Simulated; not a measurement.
# The stack of 1T-HfSTe under silicene, shifted by a third of the diagonal under a gate, part 4 of 4

Aim: charge, voltage and capacitance of the stack of 1T-HfSTe under silicene, shifted by a third of the diagonal in a field-effect set-up.

Plane-wave DFT, PBEsol-D3(BJ), built-in PAW.

So far. Step 9 (Gated layer, added electrons -6×10¹³ per cm²): Against the uncharged case this takes -3.82 V.

### 12. Relaxing the charged layer, added electrons 6×10¹³ per cm²

input.yaml reads:

```yaml
crystal:
  lattice:
    - [3.7629441638, 0.0, 0.0]
    - [-1.8814720819, 3.2588052389, 0.0]
    - [0.0, 0.0, 43.3564439149]
  atoms:
    - { symbol: Te, position: [0.6666666667, 0.3333333333, 0.4255422801] }
    - { symbol: Hf, position: [0.0, 0.0, 0.4689434234] }
    - { symbol: S, position: [0.3333333333, 0.6666666667, 0.4982328615] }
    - { symbol: Si, position: [0.0, 0.0, 0.5608697805] }
    - { symbol: Si, position: [0.6666666667, 0.3333333333, 0.5744577199] }
  periodic: [true, true, false]
  symmetry: { detect: true }
total_charge: -0.073576
kpoints:
  mp_grid: { grid: [18, 18, 1] }
hamiltonian:
  xc: pbesol
  dispersion: d3bj
scf:
  occupations: { method: fermi_dirac, width: 0.05 }
  convergence: { dr2_threshold: 1.0e-09 }
relax:
  f_tol: 0.003
  max_steps: 50
  constraints: [{ site: 2, fix: z }]
external_charges:
  - { charge: 0, barrier: 10, axis: 3, height: 27.906, sigma: 0.25 }
  - { charge: 0.073576, axis: 3, height: 29.406, sigma: 0.42 }
output:
  write_potential: true
  write_density: true
  volumetric_format: npy
```

Run with:

```sh
$ dft run input.yaml --threads 4 --pin off --max-ram 12288MiB --backend cpu --events-out ev --progress --plain --runs-dir out
```

Numbers of over 12 decimals in the logs are rounded to 6 here.

Log:

```text
[...]
Crystal: 5 atoms, lattice volume = 531.667 Å³
Basis set: ecut = 420 eV, 10465 PW (Γ), exchange–correlation on 54×54×600 points (8 copies of the dense FFT grid, shifted against one another)
Bands: 34, of which v1, the nominal top of the filled ones, is band 28 counted from 1 (27 counted from 0)
Symmetry: 6 space group operations
[...]
k-points: 37 of 324 (time reversal used)
[...]
SCF iter   1: F=—  HF=-24631.985106 eV  |F-HF|=—  |Δ(HF+E_count)|=         —  Δρ=1.93e-2  dr2=2.77e0  ethr=3.10e-3  ⟨swp⟩=15.5  Hψ=9241  notcnv=0
[...]
SCF iter  12: F=-24631.113304 eV  HF=-24631.113304 eV  |F-HF|=5.11e-9  |Δ(HF+E_count)|=   4.27e-9  Δρ=1.36e-7  dr2=8.79e-11  ethr=1.78e-12  ⟨swp⟩=12.9  Hψ=10766  notcnv=0
SCF 1 converged in 12 iterations: F = -24631.113304 eV  dr2 = 8.79e-11
[...]
relax step   1: F+E_penalty+E_count = -24631.11330424 eV  Δ(F+E_penalty+E_count) = +0.000e0 eV  max|allowed force component| = 1.076e-1 eV/Å  Δτ_max = 0.0000 Å  (12 SCF iters, accepted)
[...]
SCF iter  10: F=-24631.101224 eV  HF=-24631.101223 eV  |F-HF|=1.31e-9  |Δ(HF+E_count)|=   2.71e-9  Δρ=1.32e-7  dr2=2.25e-10  ethr=1.78e-12  ⟨swp⟩=12.6  Hψ=10664  notcnv=0
SCF 2 converged in 10 iterations: F = -24631.101224 eV  dr2 = 2.25e-10
relax step   2: F+E_penalty+E_count = -24631.10122350 eV  Δ(F+E_penalty+E_count) = +1.208e-2 eV  max|allowed force component| = 1.277e-1 eV/Å  Δτ_max = 0.1948 Å  (10 SCF iters, rejected (line search))
SCF iter   1: F=—  HF=-24631.142965 eV  |F-HF|=—  |Δ(HF+E_count)|=         —  Δρ=3.31e-3  dr2=1.42e-1  ethr=2.46e-3  ⟨swp⟩=5.8  Hψ=3406  notcnv=0  defer=15
[...]
SCF iter  10: F=-24631.114712 eV  HF=-24631.114712 eV  |F-HF|=2.42e-9  |Δ(HF+E_count)|=   4.19e-9  Δρ=1.97e-7  dr2=4.87e-10  ethr=1.78e-12  ⟨swp⟩=12.7  Hψ=10715  notcnv=0
SCF 3 converged in 10 iterations: F = -24631.114712 eV  dr2 = 4.87e-10
relax step   3: F+E_penalty+E_count = -24631.11471220 eV  Δ(F+E_penalty+E_count) = -1.408e-3 eV  max|allowed force component| = 8.530e-2 eV/Å  Δτ_max = 0.0420 Å  (10 SCF iters, accepted)
[...]
relax step   4: F+E_penalty+E_count = -24631.11536056 eV  Δ(F+E_penalty+E_count) = -6.484e-4 eV  max|allowed force component| = 1.180e-2 eV/Å  Δτ_max = 0.0119 Å  (8 SCF iters, accepted)
[...]
relax step   5: F+E_penalty+E_count = -24631.11537064 eV  Δ(F+E_penalty+E_count) = -1.008e-5 eV  max|allowed force component| = 8.921e-3 eV/Å  Δτ_max = 0.0031 Å  (6 SCF iters, accepted)
[...]
relax step   6: F+E_penalty+E_count = -24631.11538798 eV  Δ(F+E_penalty+E_count) = -1.734e-5 eV  max|allowed force component| = 3.144e-3 eV/Å  Δτ_max = 0.0046 Å  (7 SCF iters, accepted)
SCF iter   1: F=—  HF=-24631.115433 eV  |F-HF|=—  |Δ(HF+E_count)|=         —  Δρ=5.82e-6  dr2=5.23e-7  ethr=1.07e-8  ⟨swp⟩=2.0  Hψ=2247  notcnv=0  defer=14
[...]
SCF iter   5: F=-24631.115389 eV  HF=-24631.115389 eV  |F-HF|=1.28e-9  |Δ(HF+E_count)|=   3.23e-9  Δρ=1.63e-7  dr2=4.82e-10  ethr=1.78e-12  ⟨swp⟩=10.9  Hψ=10970  notcnv=0
SCF 7 converged in 5 iterations: F = -24631.115389 eV  dr2 = 4.82e-10
relax step   7: F+E_penalty+E_count = -24631.11538855 eV  Δ(F+E_penalty+E_count) = -5.616e-7 eV  max|allowed force component| = 3.696e-5 eV/Å  Δτ_max = 0.0003 Å  (5 SCF iters, accepted)
[...]
SCF converged after 5 iterations
Free energy (F): -24631.115389 eV
[...]
Internal energy: -24631.104898 eV  (E = F + TS)
E sigma→0 (E₀):  -24631.110143 eV
Entropy (-TS):   -0.010491 eV (-2.098 meV/atom)
Fermi energy:    -2.852724 eV
[...]
--- Forces (eV/Å), atoms and charges each counted from 1 ---
  atom   1  Te     0.00000000     0.00000000     0.00003696
  atom   2  Hf     0.00000000    -0.00000000    -0.00003159
  atom   3  S     -0.00000000    -0.00000000    -0.02991603
  atom   4  Si    -0.00000000     0.00000000     0.00001107
  atom   5  Si    -0.00000000    -0.00000000     0.00000858
  external charge   1     0.00000000     0.00000000     0.06982174
  external charge   2     0.00000000     0.00000000    -0.03992540
  max |Σ_I F_I| component, the external charges' with the atoms': 5.33e-6 eV/Å
--- Band table (eV; the first three rows and the last of 37) ---
  k-point 0: bands = [... 24 lower, -3.7840, -3.7840, -2.6660, -2.6660, -2.0979, -2.0979, -1.3857, -0.4312, ... 2 higher]
  k-point 1: bands = [... 24 lower, -4.0883, -3.8634, -3.0849, -2.8680, -2.0185, -1.8792, -1.2443, -0.3982, ... 2 higher]
  k-point 2: bands = [... 24 lower, -4.4952, -4.0665, -3.7847, -3.1872, -2.0811, -1.5190, -1.0254, -0.4497, ... 2 higher]
  k-point 36: bands = [... 24 lower, -5.9660, -5.8062, -5.3395, -3.1898, -3.1214, -1.0924, -1.0739, -0.7894, ... 2 higher]
--- Relaxed structure (7 steps of the walk, 6 accepted, 0 SCFs on fresh bases) ---
  F+E_penalty+E_count = -24631.11538855 eV   max|allowed force component| = 3.696e-5 eV/Å
  cell:  # Å, volume = 531.6672 Å³
    - [3.762944, 0.0, 0.0]
    - [-1.881472, 3.258805, 0.0]
    - [0.0, 0.0, 43.3564439149]
  atoms:
    - { symbol: Te, position: [0.666667, 0.333333, 0.425322] }
    - { symbol: Hf, position: [1.5543122343879768e-17, -8.881784196952788e-17, 0.468606] }
    - { symbol: S, position: [0.333333, 0.666667, 0.498233] }
    - { symbol: Si, position: [1.5543122343879824e-17, -8.881784196952777e-17, 0.559645] }
    - { symbol: Si, position: [0.666667, 0.333333, 0.573308] }
```

Wall time 1.8 min (4 threads of Arm Neoverse V2, shared host); peak memory 1.1 GiB.

Step by step:

| step | energy less that of the first step (eV) | largest force component (eV/Å) |
| --- | --- | --- |
| 1 | 0.0000 | 0.1076 |
| 2 | 0.0121 | 0.1277 |
| 3 | -0.0014 | 0.0853 |
| 4 | -0.0021 | 0.0118 |
| 5 | -0.0021 | 0.0089 |
| 6 | -0.0021 | 0.0031 |
| 7 | -0.0021 | 0.0000 |

Relaxation step 2 was tried and not accepted.

The run keeps the 6 symmetry operations that it works with, so distortions that break them were not tested.

The atoms that moved most (Å):

| atom | dx | dy | dz | length |
| --- | --- | --- | --- | --- |
| Si4 | 0.000 | 0.000 | -0.053 | 0.053 |
| Si5 | 0.000 | 0.000 | -0.050 | 0.050 |
| Hf2 | 0.000 | 0.000 | -0.015 | 0.015 |
| Te1 | 0.000 | 0.000 | -0.010 | 0.010 |

Final coordinates:

```xyz
5
Lattice="3.7629 0.0000 0.0000 -1.8815 3.2588 0.0000 0.0000 0.0000 43.3564" Properties=species:S:1:pos:R:3
Te    1.8815    1.0863   18.4404
Hf    0.0000    0.0000   20.3171
S     0.0000    2.1725   21.6016
Si    0.0000    0.0000   24.2642
Si    1.8815    1.0863   24.8566
```

Numbers from this step:

```
energy at zero smearing                                                             : -24631.1101 eV
potential beyond the upper barrier and gate, less the barrier, from the Fermi level : 0.9806 eV
```

The relaxation took 7 steps and lowered the energy by 0.0021 eV; the largest force on the free atoms ends at 3.7e-5 eV/Å.

### 13. Varying the input

A run with a changed input: it repeats the earlier run at 0.5 × 10¹³ added electrons per cm² with scf.eigensolver.kind to davidson, basis.precision to f64, scf.mixing.algorithm to msr1, scf.mixing.beta to 0.05 and scf.mixing.ndim to 4.

input.yaml, the sections that differ from step 12:

```yaml
total_charge: -0.006131
kpoints:
  mp_grid: { grid: [54, 54, 1] }
  band_path:
    path: [[0, 0, 0], [0.5, 0, 0], [0.33333333, 0.33333333, 0], [0, 0, 0]]
    npoints: 16
scf:
  occupations: { method: fermi_dirac, width: 0.05 }
  convergence: { dr2_threshold: 1.0e-10 }
  eigensolver: { kind: davidson }
  mixing: { algorithm: msr1, beta: 0.05, ndim: 4 }
output:
  forces: true
  eigenvalues: true
  write_potential: true
  write_density: true
  volumetric_format: npy
external_charges:
  - { charge: 0, barrier: 10, axis: 3, height: 27.906, sigma: 0.25 }
  - { charge: 0.006131, axis: 3, height: 29.406, sigma: 0.42 }
basis:
  precision: f64
# crystal, hamiltonian: as in step 12
# relax: removed
```

Log:

```text
[...]
Crystal: 5 atoms, lattice volume = 531.667 Å³
Basis set: ecut = 420 eV, 10465 PW (Γ), exchange–correlation on 54×54×600 points (8 copies of the dense FFT grid, shifted against one another)
Bands: 34, of which v1, the nominal top of the filled ones, is band 28 counted from 1 (27 counted from 0)
Symmetry: 6 space group operations
[...]
k-points: 271 of 2916 (time reversal used)
[...]
SCF iter  14: F=-24630.928760 eV  HF=-24630.928760 eV  |F-HF|=1.64e-9  |Δ(HF+E_count)|=   1.86e-9  Δρ=8.52e-8  dr2=6.17e-11  ethr=1.44e-12 (applied; sched 1.00e-12)  ⟨swp⟩=3.9  Hψ=21470  notcnv=1
the search or the solves at the SCF's close seem to have found levels that the self-consistency loop had missed (the run counts 1). By its estimate they hold under 1e-12 electrons; where the run keeps them, the occupations were computed again with them
SCF 1 converged in 14 iterations: F = -24630.928760 eV  dr2 = 6.17e-11
  Residual-converged pass: ⟨swp⟩=10.0  Hψ=55480  notcnv=0  max |occ|·‖R‖ = 1.0e-8 eV (tolerance 1.0e-8 eV)  dr2=7.55e-11  dr2_onsite=2.88e-12  max |Δocc| = 1.8e-8
[...]
SCF converged after 14 iterations
Free energy (F): -24630.928760 eV
[...]
Internal energy: -24630.921935 eV  (E = F + TS)
E sigma→0 (E₀):  -24630.925348 eV
Entropy (-TS):   -0.006825 eV (-1.365 meV/atom)
Fermi energy:    -4.482964 eV
[...]
--- Forces (eV/Å), atoms and charges each counted from 1 ---
  atom   1  Te     0.00000000     0.00000000     0.00209592
  atom   2  Hf     0.00000000    -0.00000000    -0.02735976
  atom   3  S      0.00000000    -0.00000000     0.02275806
  atom   4  Si     0.00000000     0.00000000    -0.00874654
  atom   5  Si     0.00000000    -0.00000000    -0.04110503
  external charge   1     0.00000000     0.00000000     0.05263359
  external charge   2     0.00000000     0.00000000    -0.00027668
  max |Σ_I F_I| component, the external charges' with the atoms': 4.39e-7 eV/Å
--- Band table (eV; the first three rows and the last of 271) ---
  k-point 0: bands = [... 24 lower, -5.2955, -5.2955, -4.2719, -4.2719, -3.7379, -3.7379, -2.9636, -1.8207, ... 2 higher]
  k-point 1: bands = [... 24 lower, -5.3325, -5.3047, -4.3355, -4.3038, -3.7144, -3.7041, -2.9453, -1.8100, ... 2 higher]
  k-point 2: bands = [... 24 lower, -5.4384, -5.3316, -4.4921, -4.3822, -3.6744, -3.6201, -2.8944, -1.7898, ... 2 higher]
  k-point 270: bands = [... 24 lower, -7.5821, -7.4111, -6.9736, -4.7009, -4.5561, -2.7265, -2.7221, -2.4123, ... 2 higher]
```

The job ended after 4.7 min (4 threads; peak memory 2.4 GiB).

Numbers from this step:

| Property | Result |
| --- | --- |
| energy at zero smearing | -24630.9253 eV |
| potential beyond the upper barrier and gate, less the barrier, from the Fermi level | 4.233 eV |

The electronic bands at the labelled points (eV, zero at the Fermi level):

| point | band 25 | band 26 | band 27 | band 28 | band 29 | band 30 | band 31 | band 32 |
| --- | --- | --- | --- | --- | --- | --- | --- | --- |
| Γ | -0.81 | -0.81 | 0.21 | 0.21 | 0.75 | 0.75 | 1.52 | 2.66 |
| halfway | -2.24 | -1.74 | -1.52 | -0.95 | 0.30 | 1.80 | 2.04 | 2.22 |
| M | -2.32 | -2.32 | -1.23 | -1.15 | 0.09 | 0.65 | 1.49 | 2.54 |
| halfway | -3.14 | -2.46 | -2.25 | -0.82 | 0.51 | 0.93 | 2.16 | 2.53 |
| K | -3.10 | -2.93 | -2.49 | -0.22 | -0.07 | 1.76 | 1.76 | 2.07 |
| halfway | -2.60 | -2.07 | -1.62 | -1.51 | 0.69 | 1.61 | 2.37 | 2.54 |
| Γ | -0.81 | -0.81 | 0.21 | 0.21 | 0.75 | 0.75 | 1.52 | 2.66 |

| quantity | this run | earlier run | difference |
| --- | --- | --- | --- |
| potential beyond the upper barrier and gate, less the barrier, from the Fermi level (eV) | 4.233 | 4.233 | 0 |

Nothing in the table moves by 0.01 in its unit. The run took 14 SCF cycles against 13.

Of the bands kept, 3 cross the Fermi level on this path.

### 14. A changed input: basis.ecutrho_ratio = 8

Another changed input: it repeats the earlier run at 0.5 × 10¹³ added electrons per cm² with basis.ecutrho_ratio to 8.

Edit input.yaml of step 13 so:

```diff
@@ -25,4 +25,2 @@
   convergence: { dr2_threshold: 1.0e-10 }
-  eigensolver: { kind: davidson }
-  mixing: { algorithm: msr1, beta: 0.05, ndim: 4 }
 output:
@@ -37,2 +35,2 @@
 basis:
-  precision: f64
+  ecutrho_ratio: 8
```

Log:

```text
[...]
Crystal: 5 atoms, lattice volume = 531.667 Å³
Basis set: ecut = 420 eV, 10465 PW (Γ), exchange–correlation on 72×72×864 points (8 copies of the dense FFT grid, shifted against one another)
Bands: 34, of which v1, the nominal top of the filled ones, is band 28 counted from 1 (27 counted from 0)
Symmetry: 6 space group operations
[...]
k-points: 271 of 2916 (time reversal used)
[...]
SCF iter   1: F=—  HF=-24631.817527 eV  |F-HF|=—  |Δ(HF+E_count)|=         —  Δρ=1.95e-2  dr2=2.80e0  ethr=3.10e-3  ⟨swp⟩=16.7  Hψ=72271  notcnv=0
[...]
SCF iter  13: F=-24630.928758 eV  HF=-24630.928758 eV  |F-HF|=1.11e-9  |Δ(HF+E_count)|=   3.02e-9  Δρ=6.82e-8  dr2=3.77e-11  ethr=1.00e-12  ⟨swp⟩=20.7  Hψ=83954  notcnv=0
SCF 1 converged in 13 iterations: F = -24630.928758 eV  dr2 = 3.77e-11
[...]
SCF converged after 13 iterations
Free energy (F): -24630.928758 eV
[...]
Internal energy: -24630.921933 eV  (E = F + TS)
E sigma→0 (E₀):  -24630.925346 eV
Entropy (-TS):   -0.006825 eV (-1.365 meV/atom)
Fermi energy:    -4.482965 eV
[...]
--- Forces (eV/Å), atoms and charges each counted from 1 ---
  atom   1  Te    -0.00000000     0.00000000     0.00209705
  atom   2  Hf     0.00000000    -0.00000000    -0.02735955
  atom   3  S      0.00000000    -0.00000000     0.02275825
  atom   4  Si     0.00000000     0.00000000    -0.00874828
  atom   5  Si    -0.00000000    -0.00000000    -0.04110662
  external charge   1     0.00000000     0.00000000     0.05263356
  external charge   2     0.00000000     0.00000000    -0.00027668
  max |Σ_I F_I| component, the external charges' with the atoms': 2.27e-6 eV/Å
--- Band table (eV; the first three rows and the last of 271) ---
  k-point 0: bands = [... 24 lower, -5.2955, -5.2955, -4.2719, -4.2719, -3.7379, -3.7379, -2.9636, -1.8207, ... 2 higher]
  k-point 1: bands = [... 24 lower, -5.3325, -5.3047, -4.3355, -4.3038, -3.7144, -3.7041, -2.9453, -1.8100, ... 2 higher]
  k-point 2: bands = [... 24 lower, -5.4384, -5.3316, -4.4921, -4.3822, -3.6744, -3.6201, -2.8944, -1.7898, ... 2 higher]
  k-point 270: bands = [... 24 lower, -7.5821, -7.4111, -6.9736, -4.7009, -4.5561, -2.7265, -2.7221, -2.4123, ... 2 higher]
```

Wall time 3.5 min (4 threads); peak memory 3.6 GiB; 14 min of CPU time.

Electronic bands along the path, in eV, zero at the Fermi level:

| point | band 25 | band 26 | band 27 | band 28 | band 29 | band 30 | band 31 | band 32 |
| --- | --- | --- | --- | --- | --- | --- | --- | --- |
| Γ | -0.81 | -0.81 | 0.21 | 0.21 | 0.75 | 0.75 | 1.52 | 2.66 |
| halfway | -2.24 | -1.74 | -1.52 | -0.95 | 0.30 | 1.80 | 2.04 | 2.22 |
| M | -2.32 | -2.32 | -1.23 | -1.15 | 0.09 | 0.65 | 1.49 | 2.54 |
| halfway | -3.14 | -2.46 | -2.25 | -0.82 | 0.51 | 0.93 | 2.16 | 2.53 |
| K | -3.10 | -2.93 | -2.49 | -0.22 | -0.07 | 1.76 | 1.76 | 2.07 |
| halfway | -2.60 | -2.07 | -1.62 | -1.51 | 0.69 | 1.61 | 2.37 | 2.54 |
| Γ | -0.81 | -0.81 | 0.21 | 0.21 | 0.75 | 0.75 | 1.52 | 2.66 |

| quantity | this run | earlier run | difference |
| --- | --- | --- | --- |
| potential beyond the upper barrier and gate, less the barrier, from the Fermi level (eV) | 4.233 | 4.233 | 1.0e-4 |

Nothing in the table moves by 0.01 in its unit.

### 15. Summary of results

| Property | Result |
| --- | --- |
| gap with uncharged gates | none |
| gate voltage at 6×10¹³ holes per cm² | -3.82 V |
| gate voltage at 6×10¹³ electrons per cm² | +3.55 V |
| total capacitance near 4×10¹³ holes per cm² | 2.50 µF/cm² |

**Reading.** Putting 6×10¹³ holes per cm² on the layer takes -3.82 V on the gate; how far the Fermi level moves against the bands is taken for single layers without spin and with an even electron count alone. Plates 4.5 Å apart would give 1.97 µF/cm² in vacuum; the computed total runs from 2.5 to 2.74 µF/cm². A value over that of the plates means that the screening charge has its centre outside the outer atoms; a low density of states works the other way. Few carriers sample few k-points, so the slopes at the lowest densities depend on the mesh and on the temperature. The gates are charged sheets behind model barriers, not atoms. The main runs have no spin polarisation; a magnetic state could lie lower and would change these results. Spin-orbit coupling is left out, which matters for the bands of elements this heavy. With this functional, D3(BJ) tends to leave the relaxed cell short of measured lattice constants, by some per cent.

[Logs are printed without paths, hosts, clocks, repeated set-up lines and the standing remarks that a program may print on its own settings, such as how far it seeks lower states.]

[Hosts, paths, dates, database ids (printed as entryN), source tags and the programs' standing remarks are cut or masked in the printed files.]

[Maps of the electrostatic potential energy from the program leave out the sawtooth potential of an applied field or a dipole correction, so their vacuum need not be flat; planar profiles and work functions include it.]
